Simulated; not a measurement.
# A breaking trace: O, between Ni (111) faces with pyramids, part 5 of 7

Wanted: the geometry, energy and conductance at each step of a pull.

DFT PBE, plane waves, PAW; relaxation of a junction, electrodes held but for their tips (the session's first sound run).

So far, conductance of the junction (G₀): step 3 (transmission between the leads, displacement 0 Å) 0.894; step 5 (other starting moments, displacement 0.3 Å) 0.879; step 7 (other starting moments, displacement 0.6 Å) 0.914.

### 8. Relaxation of the scattering region, displacement 0.9 Å

This step: DFT PBE, plane waves, PAW; relaxation of a junction, electrodes held but for their tips.

The electrodes are moved to a displacement of 0.9 Å, starting from the last relaxed geometry, with the added length put in thirds behind each tip atom and into one gap between the tips; the free atoms then relax.

The cell differs from the one that the last finished run ended in (c 22.216 → 22.516 Å).

input.yaml reads:

```yaml
crystal:
  lattice:
    - [7.4670476093, 0.0, 0.0]
    - [3.7335238047, 6.4666529209, 0.0]
    - [0.0, 0.0, 22.5159383153]
  atoms:
    - { symbol: Ni, position: [0.722222222, 0.722222222, 0.0], spin: 0.66 }
    - { symbol: Ni, position: [0.722222222, 0.055555556, 0.0], spin: 0.66 }
    - { symbol: Ni, position: [0.722222222, 0.388888889, 0.0], spin: 0.66 }
    - { symbol: Ni, position: [0.055555556, 0.722222222, 0.0], spin: 0.66 }
    - { symbol: Ni, position: [0.055555556, 0.055555556, 0.0], spin: 0.63 }
    - { symbol: Ni, position: [0.055555556, 0.388888889, 0.0], spin: 0.63 }
    - { symbol: Ni, position: [0.388888889, 0.722222222, 0.0], spin: 0.66 }
    - { symbol: Ni, position: [0.388888889, 0.055555556, 0.0], spin: 0.63 }
    - { symbol: Ni, position: [0.388888889, 0.388888889, 0.0], spin: 0.66 }
    - { symbol: Ni, position: [0.833333333, 0.833333333, 0.090259306], spin: 0.68 }
    - { symbol: Ni, position: [0.833333333, 0.166666667, 0.090259306], spin: 0.67 }
    - { symbol: Ni, position: [0.833333333, 0.5, 0.090259306], spin: 0.67 }
    - { symbol: Ni, position: [0.166666667, 0.833333333, 0.090259306], spin: 0.67 }
    - { symbol: Ni, position: [0.166666667, 0.166666667, 0.090259306], spin: 0.67 }
    - { symbol: Ni, position: [0.166666667, 0.5, 0.090259306], spin: 0.67 }
    - { symbol: Ni, position: [0.5, 0.833333333, 0.090259306], spin: 0.67 }
    - { symbol: Ni, position: [0.5, 0.166666667, 0.090259306], spin: 0.67 }
    - { symbol: Ni, position: [0.5, 0.5, 0.090259306], spin: 0.69 }
    - { symbol: Ni, position: [0.944444444, 0.944444444, 0.18051861], spin: 0.73 }
    - { symbol: Ni, position: [0.944444444, 0.277777778, 0.18051861], spin: 0.68 }
    - { symbol: Ni, position: [0.944444444, 0.611111111, 0.18051861], spin: 0.73 }
    - { symbol: Ni, position: [0.277777778, 0.944444444, 0.18051861], spin: 0.68 }
    - { symbol: Ni, position: [0.277777778, 0.277777778, 0.18051861], spin: 0.68 }
    - { symbol: Ni, position: [0.277777778, 0.611111111, 0.18051861], spin: 0.67 }
    - { symbol: Ni, position: [0.611111111, 0.944444444, 0.18051861], spin: 0.73 }
    - { symbol: Ni, position: [0.611111111, 0.277777778, 0.18051861], spin: 0.67 }
    - { symbol: Ni, position: [0.611111111, 0.611111111, 0.18051861], spin: 0.67 }
    - { symbol: Ni, position: [0.395532264, 0.395532264, 0.270058872], spin: 0.91 }
    - { symbol: Ni, position: [0.708935471, 0.395532264, 0.270058872], spin: 0.91 }
    - { symbol: Ni, position: [0.395532264, 0.708935471, 0.270058872], spin: 0.91 }
    - { symbol: Ni, position: [0.5, 0.5, 0.372592524], spin: 0.94 }
    - { symbol: O, position: [0.5, 0.5, 0.452689169], spin: 0.34 }
    - { symbol: Ni, position: [0.5, 0.5, 0.537223503], spin: 0.94 }
    - { symbol: Ni, position: [0.604477825, 0.604477825, 0.639682804], spin: 0.91 }
    - { symbol: Ni, position: [0.29104435, 0.604477825, 0.639682804], spin: 0.91 }
    - { symbol: Ni, position: [0.604477825, 0.29104435, 0.639682804], spin: 0.91 }
    - { symbol: Ni, position: [0.388888889, 0.388888889, 0.729222084], spin: 0.67 }
    - { symbol: Ni, position: [0.388888889, 0.722222222, 0.729222084], spin: 0.67 }
    - { symbol: Ni, position: [0.388888889, 0.055555556, 0.729222084], spin: 0.73 }
    - { symbol: Ni, position: [0.722222222, 0.388888889, 0.729222084], spin: 0.67 }
    - { symbol: Ni, position: [0.722222222, 0.722222222, 0.729222084], spin: 0.68 }
    - { symbol: Ni, position: [0.722222222, 0.055555556, 0.729222084], spin: 0.68 }
    - { symbol: Ni, position: [0.055555556, 0.388888889, 0.729222084], spin: 0.73 }
    - { symbol: Ni, position: [0.055555556, 0.722222222, 0.729222084], spin: 0.68 }
    - { symbol: Ni, position: [0.055555556, 0.055555556, 0.729222084], spin: 0.73 }
    - { symbol: Ni, position: [0.5, 0.5, 0.81948139], spin: 0.69 }
    - { symbol: Ni, position: [0.5, 0.833333333, 0.81948139], spin: 0.67 }
    - { symbol: Ni, position: [0.5, 0.166666667, 0.81948139], spin: 0.67 }
    - { symbol: Ni, position: [0.833333333, 0.5, 0.81948139], spin: 0.67 }
    - { symbol: Ni, position: [0.833333333, 0.833333333, 0.81948139], spin: 0.67 }
    - { symbol: Ni, position: [0.833333333, 0.166666667, 0.81948139], spin: 0.67 }
    - { symbol: Ni, position: [0.166666667, 0.5, 0.81948139], spin: 0.67 }
    - { symbol: Ni, position: [0.166666667, 0.833333333, 0.81948139], spin: 0.67 }
    - { symbol: Ni, position: [0.166666667, 0.166666667, 0.81948139], spin: 0.68 }
    - { symbol: Ni, position: [0.611111111, 0.611111111, 0.909740694], spin: 0.66 }
    - { symbol: Ni, position: [0.611111111, 0.944444444, 0.909740694], spin: 0.63 }
    - { symbol: Ni, position: [0.611111111, 0.277777778, 0.909740694], spin: 0.66 }
    - { symbol: Ni, position: [0.944444444, 0.611111111, 0.909740694], spin: 0.63 }
    - { symbol: Ni, position: [0.944444444, 0.944444444, 0.909740694], spin: 0.63 }
    - { symbol: Ni, position: [0.944444444, 0.277777778, 0.909740694], spin: 0.66 }
    - { symbol: Ni, position: [0.277777778, 0.611111111, 0.909740694], spin: 0.66 }
    - { symbol: Ni, position: [0.277777778, 0.944444444, 0.909740694], spin: 0.66 }
    - { symbol: Ni, position: [0.277777778, 0.277777778, 0.909740694], spin: 0.66 }
magnetization:
  spin_polarized: true
kpoints:
  mp_grid: { grid: [2, 2, 1] }
scf:
  occupations: { method: fermi_dirac, width: 0.1 }
hamiltonian:
  xc: pbe
relax:
  constraints:
    - { sites: [0, 1, 2, 3, 4, 5, 6, 7, 8, 9, 10, 11, 12, 13, 14, 15, 16, 17, 18, 19, 20, 21, 22, 23, 24, 25, 26, 36, 37, 38, 39, 40, 41, 42, 43, 44, 45, 46, 47, 48, 49, 50, 51, 52, 53, 54, 55, 56, 57, 58, 59, 60, 61, 62] }
  f_tol: 0.05
  max_steps: 45
```

Launch:

```
> dft run input.yaml --threads 16 --pin off --max-ram 61440MiB --backend cuda --events-out ev --progress --plain --runs-dir out
```

Numbers of over 12 decimals in the logs are rounded to 6 here.

The log of the run:

```text
[...]
Crystal: 63 atoms, lattice volume = 1087.223 Å³
Basis set: ecut = 420 eV, 21255 PW (Γ), exchange–correlation on 100×100×320 points (8 copies of the dense FFT grid, shifted against one another)
Bands: 700, of which v1, the nominal top of the filled ones, is band 561 counted from 1 (560 counted from 0)
Symmetry: 6 space group operations
[...]
k-points: 2 of 4
[...]
Starting moments: Σ|m| = 43.98 μB on 63 of 63 sites
[...]
- { symbol: Ni, position: [0.055556, 0.722222, 0.0] }
    - { symbol: Ni, position: [0.055556, 0.055556, 0.0] }
    - { symbol: Ni, position: [0.055556, 0.388889, 0.0] }
    - { symbol: Ni, position: [0.388889, 0.722222, 0.0] }
    - { symbol: Ni, position: [0.388889, 0.055556, 0.0] }
[...]
- { symbol: O, position: [0.5, 0.5, 0.455118] }
[...]
- { symbol: Ni, position: [0.944444, 0.277777778, 0.909741] }
    - { symbol: Ni, position: [0.277778, 0.611111, 0.909741] }
    - { symbol: Ni, position: [0.277778, 0.944444, 0.909741] }
    - { symbol: Ni, position: [0.277778, 0.277777778, 0.909741] }
[key lines of the parts left out:]
SCF converged after 17 iterations
```

Elapsed: 33 s, on 1 × NVIDIA GB200 with 16 threads of Arm Neoverse V2, shared host; peak memory 2 GiB.

Relaxation path:

```
step  energy less that of the first step (eV)  largest force component (eV/Å)
   1                                   0.0000                          0.5519
   2                                  -0.0102                          0.4739
   3                                  -0.0207                          0.5050
   4                                  -0.0298                          0.0046
   5                                  -0.0299                          0.0027
```

Forces are held to the 6 operations that the run works with; a distortion that breaks them can't arise in this run.

The atoms that moved most (Å):

```
atom      dx      dy      dz  length
 O32   0.000   0.000   0.055   0.055
Ni31   0.000   0.000   0.045   0.045
Ni33   0.000   0.000  -0.035   0.035
Ni28   0.002   0.001   0.009   0.009
Ni29  -0.002   0.001   0.009   0.009
Ni30   0.000  -0.003   0.009   0.009
Ni35   0.002  -0.001  -0.009   0.009
Ni36   0.000   0.003  -0.009   0.009
```

The largest force component on a free atom ends at 0.003 eV/Å, under the limit of 0.05. The apex atoms end 3.63 Å apart, and their nearest bridge atoms lie at 1.81 Å (Ni–O) and 1.81 Å (Ni–O).

### 9. The open system, displacement 0.9 Å

This step: DFT PBE, plane waves, PAW; transmission of a junction between electrodes.

The transmission is computed for this geometry in the same way.

input.yaml reads:

```yaml
crystal:
  lattice:
    - [7.4670476093, 0.0, 0.0]
    - [3.7335238047, 6.4666529209, 0.0]
    - [0.0, 0.0, 22.5159383153]
  atoms:
    - { symbol: Ni, position: [0.722222222, 0.722222222, 0.0], spin: 0.67 }
    - { symbol: Ni, position: [0.722222222, 0.055555556, 0.0], spin: 0.67 }
    - { symbol: Ni, position: [0.722222222, 0.388888889, 0.0], spin: 0.67 }
    - { symbol: Ni, position: [0.055555556, 0.722222222, 0.0], spin: 0.67 }
    - { symbol: Ni, position: [0.0555555557, 0.0555555557, 0.0], spin: 0.67 }
    - { symbol: Ni, position: [0.0555555557, 0.3888888887, 0.0], spin: 0.67 }
    - { symbol: Ni, position: [0.388888889, 0.722222222, 0.0], spin: 0.67 }
    - { symbol: Ni, position: [0.3888888887, 0.0555555557, 0.0], spin: 0.67 }
    - { symbol: Ni, position: [0.388888889, 0.388888889, 0.0], spin: 0.67 }
    - { symbol: Ni, position: [0.8333333333, 0.8333333333, 0.090259306], spin: 0.67 }
    - { symbol: Ni, position: [0.833333333, 0.166666667, 0.090259306], spin: 0.67 }
    - { symbol: Ni, position: [0.833333333, 0.5, 0.090259306], spin: 0.67 }
    - { symbol: Ni, position: [0.166666667, 0.833333333, 0.090259306], spin: 0.67 }
    - { symbol: Ni, position: [0.1666666667, 0.1666666667, 0.090259306], spin: 0.67 }
    - { symbol: Ni, position: [0.166666667, 0.5, 0.090259306], spin: 0.67 }
    - { symbol: Ni, position: [0.5, 0.833333333, 0.090259306], spin: 0.67 }
    - { symbol: Ni, position: [0.5, 0.166666667, 0.090259306], spin: 0.67 }
    - { symbol: Ni, position: [0.5, 0.5, 0.090259306], spin: 0.67 }
    - { symbol: Ni, position: [0.9444444443, 0.9444444443, 0.18051861], spin: 0.67 }
    - { symbol: Ni, position: [0.944444444, 0.277777778, 0.18051861], spin: 0.67 }
    - { symbol: Ni, position: [0.9444444443, 0.6111111113, 0.18051861], spin: 0.67 }
    - { symbol: Ni, position: [0.277777778, 0.944444444, 0.18051861], spin: 0.67 }
    - { symbol: Ni, position: [0.277777778, 0.277777778, 0.18051861], spin: 0.67 }
    - { symbol: Ni, position: [0.277777778, 0.611111111, 0.18051861], spin: 0.67 }
    - { symbol: Ni, position: [0.6111111113, 0.9444444443, 0.18051861], spin: 0.67 }
    - { symbol: Ni, position: [0.611111111, 0.277777778, 0.18051861], spin: 0.67 }
    - { symbol: Ni, position: [0.611111111, 0.611111111, 0.18051861], spin: 0.67 }
    - { symbol: Ni, position: [0.3957439452, 0.3957439452, 0.2704490993], spin: 0.91 }
    - { symbol: Ni, position: [0.7085121096, 0.3957439452, 0.2704490993], spin: 0.91 }
    - { symbol: Ni, position: [0.3957439452, 0.7085121096, 0.2704490993], spin: 0.91 }
    - { symbol: Ni, position: [0.5, 0.5, 0.3745815757], spin: 0.98 }
    - { symbol: O, position: [0.5, 0.5, 0.4551183771], spin: 0.37 }
    - { symbol: Ni, position: [0.5, 0.5, 0.5356559432], spin: 0.98 }
    - { symbol: Ni, position: [0.6042601428, 0.6042601428, 0.6392941974], spin: 0.91 }
    - { symbol: Ni, position: [0.2914797143, 0.6042601428, 0.6392941974], spin: 0.91 }
    - { symbol: Ni, position: [0.6042601428, 0.2914797143, 0.6392941974], spin: 0.91 }
    - { symbol: Ni, position: [0.388888889, 0.388888889, 0.729222084], spin: 0.67 }
    - { symbol: Ni, position: [0.388888889, 0.722222222, 0.729222084], spin: 0.67 }
    - { symbol: Ni, position: [0.3888888887, 0.0555555557, 0.729222084], spin: 0.67 }
    - { symbol: Ni, position: [0.722222222, 0.388888889, 0.729222084], spin: 0.67 }
    - { symbol: Ni, position: [0.722222222, 0.722222222, 0.729222084], spin: 0.67 }
    - { symbol: Ni, position: [0.722222222, 0.055555556, 0.729222084], spin: 0.67 }
    - { symbol: Ni, position: [0.0555555557, 0.3888888887, 0.729222084], spin: 0.67 }
    - { symbol: Ni, position: [0.055555556, 0.722222222, 0.729222084], spin: 0.67 }
    - { symbol: Ni, position: [0.0555555557, 0.0555555557, 0.729222084], spin: 0.67 }
    - { symbol: Ni, position: [0.5, 0.5, 0.81948139], spin: 0.67 }
    - { symbol: Ni, position: [0.5, 0.833333333, 0.81948139], spin: 0.67 }
    - { symbol: Ni, position: [0.5, 0.166666667, 0.81948139], spin: 0.67 }
    - { symbol: Ni, position: [0.833333333, 0.5, 0.81948139], spin: 0.67 }
    - { symbol: Ni, position: [0.8333333333, 0.8333333333, 0.81948139], spin: 0.67 }
    - { symbol: Ni, position: [0.833333333, 0.166666667, 0.81948139], spin: 0.67 }
    - { symbol: Ni, position: [0.166666667, 0.5, 0.81948139], spin: 0.67 }
    - { symbol: Ni, position: [0.166666667, 0.833333333, 0.81948139], spin: 0.67 }
    - { symbol: Ni, position: [0.1666666667, 0.1666666667, 0.81948139], spin: 0.67 }
    - { symbol: Ni, position: [0.611111111, 0.611111111, 0.909740694], spin: 0.67 }
    - { symbol: Ni, position: [0.6111111113, 0.9444444443, 0.909740694], spin: 0.67 }
    - { symbol: Ni, position: [0.611111111, 0.277777778, 0.909740694], spin: 0.67 }
    - { symbol: Ni, position: [0.9444444443, 0.6111111113, 0.909740694], spin: 0.67 }
    - { symbol: Ni, position: [0.9444444443, 0.9444444443, 0.909740694], spin: 0.67 }
    - { symbol: Ni, position: [0.944444444, 0.277777778, 0.909740694], spin: 0.67 }
    - { symbol: Ni, position: [0.277777778, 0.611111111, 0.909740694], spin: 0.67 }
    - { symbol: Ni, position: [0.277777778, 0.944444444, 0.909740694], spin: 0.67 }
    - { symbol: Ni, position: [0.277777778, 0.277777778, 0.909740694], spin: 0.67 }
magnetization:
  spin_polarized: true
kpoints:
  mp_grid: { grid: [4, 4, 1] }
scf:
  occupations: { method: fermi_dirac, width: 0.1 }
hamiltonian:
  xc: pbe
output:
  transmission:
    leads: [[54, 0]]
    e_range: [-0.42, 0.42]
    de: 0.035
    kmesh: [4, 4]
  write_potential: true
  write_density: true
  volumetric_format: npy
```

The log of the run:

```text
[...]
Crystal: 63 atoms, lattice volume = 1087.223 Å³
Basis set: ecut = 420 eV, 21255 PW (Γ)
Bands: 700, of which v1, the nominal top of the filled ones, is band 561 counted from 1 (560 counted from 0)
Symmetry: 6 space group operations
[...]
k-points: 4 of 16 (time reversal used)
[...]
Starting moments: Σ|m| = 43.97 μB on 63 of 63 sites
[...]
SCF converged after 47 iterations
[...]
--- Transmission ---
  basis      : 421 plane waves across, 34 finite elements along
  points     : 4, standing for a mesh of 4 x 4
  on the GPU : 4 up, 4 down of these points
[...]
filled         : 5.3 meV under the level at which it is neutral
    channels       : 5.812500e0 up, 1.400000e1 down
[...]
junction   : crystal 0 to crystal 0, -0.33 to 20.16 Å
    transmission   : 2.706376e-1 up, 1.467999e0 down
[...]
resistance     : 5.6084e-3 Ω µm² beyond half of each lead's own
```

Run time: 1.9 min. Hardware: 1 × NVIDIA GB200 with 16 threads; peak memory 7 GiB.

The conductance is 0.990 G₀. The conductance is 1.1 times that of the last run that gave one. The lead's Hamiltonian steps by 14.7 meV, which the program lets pass, though it counts in the error estimate. The largest term of the program's error estimate is 142 %, from band edges of the leads and from resonances.

[end of part 5 of 7]

[Logs are printed without paths, hosts, clocks, repeated set-up lines and the standing remarks that a program may print on its own settings, such as how far it seeks lower states.]

[Hosts, paths, dates, database ids (printed as entryN), source tags and the programs' standing remarks are cut or masked in the printed files.]
